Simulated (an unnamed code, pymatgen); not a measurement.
# From a powder pattern to the unit cell

Radiation: neutrons of λ = 1.594 Å. One phase. It contains Cu, S and Li.

Calculated pattern (pymatgen): kinematic powder neutron diffraction, constant wavelength, bound coherent scattering lengths of natural elements, Lorentz factor 1/(sin² θ cos θ), nuclear scattering alone, no thermal factor. Listed are lines of intensity 1 or more between 10° and 90°.

| 2θ (°) | I |
| --- | --- |
| 19.201 | 18.5 |
| 27.284 | 63.5 |
| 33.580 | 29.8 |
| 38.968 | 93.5 |
| 43.791 | 15.7 |
| 48.223 | 45.1 |
| 56.290 | 100.0 |
| 60.043 | 11.7 |
| 63.658 | 29.1 |
| 67.163 | 28.0 |
| 70.581 | 48.0 |
| 73.928 | 7.0 |
| 77.219 | 45.1 |
| 83.686 | 29.6 |
| 86.885 | 11.8 |

**Task.** Index the lines, give the cell and say what the absences tell of the space group.

Take 1/d² = (2 sin θ/λ)² for each line. The values are whole multiples N of one number, 0.043786 Å⁻², so the metric is cubic with N = h² + k² + l².

```
2θ (°)  1/d² (Å⁻²)   N       hkl  a = d√N (Å)
19.201     0.04379   1       100       4.7788
27.284     0.08757   2       110       4.7789
33.580     0.13136   3       111       4.7789
38.968     0.17514   4       200       4.7790
43.791     0.21893   5       210       4.7790
48.223     0.26272   6       211       4.7789
56.290     0.35029   8       220       4.7790
60.043     0.39408   9  221, 300       4.7789
63.658     0.43787  10       310       4.7789
67.163     0.48164  11       311       4.7790
70.581     0.52544  12       222       4.7789
73.928     0.56923  13       320       4.7789
77.219     0.61301  14       321       4.7789
83.686     0.70057  16       400       4.7790
86.885     0.74437  17  410, 322       4.7789
```

Cell: a = 4.7789 Å; volume 109.1 Å³.

In the true structure no condition holds for general hkl: the lattice is primitive. The space group sets no further condition on zones or rows. Absences alone leave P23, Pm-3, P432, P-43m and Pm-3m; intensities must choose among them.

The lines alone don't give the cell's content. In the model, 1 formula unit of LiCu3S3 fills the cell, 15.6 Å³ a site, density 4.47 g/cm³.

The pattern was computed from this structure, LiCu₃S₃, Pm-3m (no. 221):

```csv
site,atom,x,y,z
3d,Cu,1/2,0,0
3c,S,0,1/2,1/2
1b,Li,1/2,1/2,1/2
```

The structure is made up (other elements in a known structure type) and was relaxed with DFT (PBE) in that symmetry; it need not be stable.

Run times and hardware (LiCu3S3), all on 4 threads of Arm Neoverse V2, shared host:

| program | run | level | atoms | k-mesh | cutoff | wall time |
| --- | --- | --- | --- | --- | --- | --- |
| pymatgen | neutron powder pattern | – | – | – | – | 1.2 s |
| unnamed code | cell relaxation | PBE, spin-polarised | 7 | 6×6×6 | 420 eV | 17 s |

[Logs are printed without paths, hosts, clocks, repeated set-up lines and the standing remarks that a program may print on its own settings, such as how far it seeks lower states.]

[A formula made up here can match a known compound.]
